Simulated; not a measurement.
# MgAs2 (built on the sites of a database entry of SrN2): following an unstable mode, part 3 of 3

Wanted: the energy along a soft mode of MgAs2 (built on the sites of a database entry of SrN2) and the structure at the end.

DFT PBE+D3(BJ), scalar-relativistic, plane waves, PAW.

So far. Step 5 (Energy along the mode, all amplitudes (two of the runs …): The lowest of the steps tried is the last one, at 0.6 Å, 37.7 meV/atom below the parent; the bottom of the well need not coincide with a step. Step 7 (The new phase in its own primitive cell): The largest force component left is 0.18 meV/Å and the pressure is -0.003 GPa, within the tolerances set. The cell now holds 19.49 Å³/atom. The relaxed cell has a, b, c = 5.193, 8.369, 5.382 Å (conventional setting).

The structure was built from a prototype and need not be the compound's stable phase.

### 8. Modes of the new phase, k-mesh 8×8×8

A relaxed structure may still be a saddle point, so its zone-centre modes are computed. No field response is asked, since the mesh shows no gap.

input.yaml reads:

```yaml
crystal:
  lattice:
    - [2.5967205872, -4.1845851197, 0.0]
    - [2.5967205872, 4.1845851197, 0.0]
    - [0.0, 0.0, 5.3816649072]
  atoms:
    - { symbol: Mg, position: [0.1556979933, 0.8443020067, 0.25] }
    - { symbol: Mg, position: [0.8443020067, 0.1556979933, 0.75] }
    - { symbol: As, position: [0.4926300538, 0.5073699462, 0.75] }
    - { symbol: As, position: [0.8068271257, 0.1931728743, 0.25] }
    - { symbol: As, position: [0.1931728743, 0.8068271257, 0.75] }
    - { symbol: As, position: [0.5073699462, 0.4926300538, 0.25] }
kpoints:
  mp_grid: { grid: [8, 8, 8] }
hamiltonian:
  xc: pbe
  dispersion: d3bj
scf:
  occupations: { method: methfessel_paxton, width: 0.2 }
output:
  eigenvalues: true
phonons:
  method: dfpt
```

Launch:

```console
dft run input.yaml --threads 8 --pin off --max-ram 14336MiB --backend cpu --events-out ev --progress --plain --runs-dir out
```

Numbers of over 12 decimals in the logs are rounded to 6 here.

Output:

```text
zone centre: on kpoints.mp_grid the ground state, and the responses unless they are solved on pairs of k-points, stand on 105 of the mesh's 512 k-points, reduced under 4 symmetry operations, with k and −k counted as one. Each operation leaves every solved displacement unchanged or reverses it
[...]
Crystal: 6 atoms, lattice volume = 116.956 Å³
Basis set: ecut = 420 eV, 2277 PW (Γ), exchange–correlation on 72×72×72 points (8 copies of the dense FFT grid, shifted against one another)
Bands: 48, of which v1, the nominal top of the filled ones, is band 40 counted from 1 (39 counted from 0)
Symmetry: 8 space group operations
k-points: 105 of 512 (irreducible under 4 space group operations, time reversal used)
[...]
SCF iter   1: F=—  HF=-23275.325651 eV  |F-HF|=—  |Δ(HF+E_count)|=         —  Δρ=3.07e-3  dr2=3.05e-2  ethr=1.77e-3  ⟨swp⟩=6.0  Hψ=18107  notcnv=0
[...]
SCF iter  11: F=-23275.317551 eV  HF=-23275.317551 eV  |F-HF|=0.00e0  |Δ(HF+E_count)|=  1.09e-11  S|Δr|=    0.00e0  Δρ=6.02e-8  dr2=6.15e-12  ethr=1.00e-12  ⟨swp⟩=9.2  Hψ=27232  notcnv=0
SCF 1 converged in 11 iterations: F = -23275.317551 eV  dr2 = 6.15e-12
[...]
DFPT response loops at Γ: preconditioner auto → Kerker (q_TF=auto, 2.561 Å⁻¹) (partly filled bands, converged f_vac=0.000); β = 1.00, the filter's whole step (`scf.mixing.beta` (0.50) is not read by the response loops under this deck's `scf.mixing.preconditioner`; to damp them name `kerker` or `kerker_dos`, under which they read `scf.mixing.beta`, and type it under 1.00, their step now; both keys bind the ground state too); Broyden in place of MSR1
SCF converged after 11 iterations
[...]
Free energy (F): -23275.317551 eV
[...]
Internal energy: -23275.311403 eV  (E = F + TS)
E sigma→0 (E₀):  -23275.316014 eV
Entropy (-TS):   -0.006148 eV (-1.025 meV/atom)
Fermi energy:    10.177505 eV
[...]
--- Band table (eV; the first three rows and the last of 105) ---
  k-point 0: bands = [... 36 lower, 6.9266, 8.5522, 9.4311, 9.6151, 9.7328, 10.0292, 11.5070, 11.8882, ... 4 higher]
  k-point 1: bands = [... 36 lower, 6.9866, 8.5218, 9.2394, 9.2553, 9.5491, 10.0476, 11.3792, 12.1099, ... 4 higher]
  k-point 2: bands = [... 36 lower, 7.1575, 8.5929, 8.6709, 8.7858, 9.1091, 9.9199, 10.9065, 12.9346, ... 4 higher]
  k-point 104: bands = [... 36 lower, 9.1981, 9.1981, 10.1636, 10.1636, 12.0811, 12.0811, 12.1001, 12.1001, ... 4 higher]
--- Phonons (Γ-DFPT): 9 representative perturbations + reference, on 105 of 512 k-points (Σ response iterations 27) ---
  k mesh reduced under 4 symmetry operations, with k and −k counted as one. Each operation leaves every solved displacement unchanged or reverses it
  ASR residual: 2.805e-4 → 0.000e0 eV/Å²; symmetrization residual: 5.964e-6 eV/Å²
[...]
ASR residual per site (eV/Å²): 2.81e-4 2.81e-4 2.58e-5 6.12e-5 6.12e-5 2.58e-5
  Γ frequencies (cm⁻¹): -198.46 -93.39 -79.55 0.00 0.00 0.00 56.15 62.53 64.74 67.50 168.32 171.76 172.76 178.63 213.63 218.11 256.80 276.49
  non-analytic LO–TO correction: not included (Born effective charges unavailable; polar crystals: no LO–TO splitting at Γ)
```

The job ended after 49 s (8 threads of AMD EPYC 9R14 (Zen 4), shared host; peak memory 2.1 GiB; 5.6 min of CPU time).

Numbers from this step:

| Property | Result |
| --- | --- |
| sum-rule residual before enforcement | 2.81e-4 eV/Å² |
| point group | mmm |
| highest optical mode at the zone centre (no LO-TO term) | 276.5 cm⁻¹ |
| lowest optical zone-centre mode | -198.5 cm⁻¹ |

Patterns of degenerate modes are one choice out of their space. The modes at Γ (shares of kinetic energy by element, %) (negative means imaginary):

```csv
mode,frequency (cm⁻¹),symmetry,Mg %,As %
1,-198.5,B3g,0,100
2,-93.4,B3u,0,100
3,-79.5,B1g,0,100
4,0.0,acoustic,14,86
5,0.0,acoustic,14,86
6,0.0,acoustic,14,86
7,56.1,B1g,18,82
8,62.5,B1u,13,87
9,64.7,Ag,14,86
10,67.5,B3g,29,71
11,168.3,B2u,18,82
12,171.8,Ag,7,93
13,172.8,B2u,68,32
14,178.6,Ag,78,22
15,213.6,B3u,86,14
16,218.1,B1g,82,18
17,256.8,B1u,73,27
18,276.5,B3g,70,30
```

Displacements in mode 1 (-198.5 cm⁻¹), the largest set to 1:
```
Mg1  0.00  0.00 -0.04
Mg2  0.00  0.00  0.04
As3  0.00  0.00 -1.00
As4  0.00  0.00 -0.06
As5  0.00  0.00  0.06
As6  0.00  0.00  1.00
```

Displacements in mode 18 (276.5 cm⁻¹), the largest set to 1:
```
Mg1  0.00  0.00 -1.00
Mg2  0.00  0.00  1.00
As3  0.00  0.00  0.04
As4  0.00  0.00 -0.37
As5  0.00  0.00  0.37
As6  0.00  0.00 -0.04
```

Before it was imposed, the acoustic sum rule was missed by 2.8e-4 eV/Å². Small misses are needed for a sound result but don't prove that mesh and cutoff are converged. The lowest optical mode is imaginary, 198.5i cm⁻¹, so the energy falls along it.

### 9. Outcome

```
unstable mode of the parent                                                      : q = (0, 0, -0.5), 66i cm⁻¹
depth at the lowest point sampled                                                : 37.7 meV/atom
largest atomic shift at that point                                               : 0.6 Å
space group reached (within 0.01 Å)                                              : Cmcm
energy gained over the parent (first relaxation, on the mesh of the frozen mode) : 75.8 meV/atom
volume per atom, phase reached                                                   : 19.5 Å³
lowest optical zone-centre mode, phase reached                                   : -198 cm⁻¹
highest optical mode at the zone centre (no LO-TO term), phase reached           : 276 cm⁻¹
```

**Reading.** Along this mode the structure falls into Cmcm, 75.8 meV/atom below the parent. At the parent's cell the well is 37.70 meV/atom deep on the steps tried, with its lowest point at a shift of 0.6 Å. That is the last step tried, so the steps alone don't bracket the bottom of the well. Relaxing atoms and cell changes the gain by +38.09 meV/atom against the lowest step (energies at zero smearing). The new phase still has an imaginary mode at the zone centre of its cell, so it is a saddle point on the way to a lower structure. Of the 2 patterns followed to their end from this parent, this one ends 13.4 meV/atom above the lowest, P2_1/m. Each path keeps the symmetry of its pattern, so a lower phase may lie along a pattern not tried. With no gap, or one that is small against the smearing, the frequencies hang on the k mesh and the smearing, most of all near Kohn anomalies. In the phonons the program treats the change of the C6 weights of the dispersion term with coordination only in part. The starting cell was built on a prototype and not taken from a measurement, so the phase need not exist.

[Logs are printed without paths, hosts, clocks, repeated set-up lines and the standing remarks that a program may print on its own settings, such as how far it seeks lower states.]

[Hosts, paths, dates, database ids (printed as entryN), source tags and the programs' standing remarks are cut or masked in the printed files.]
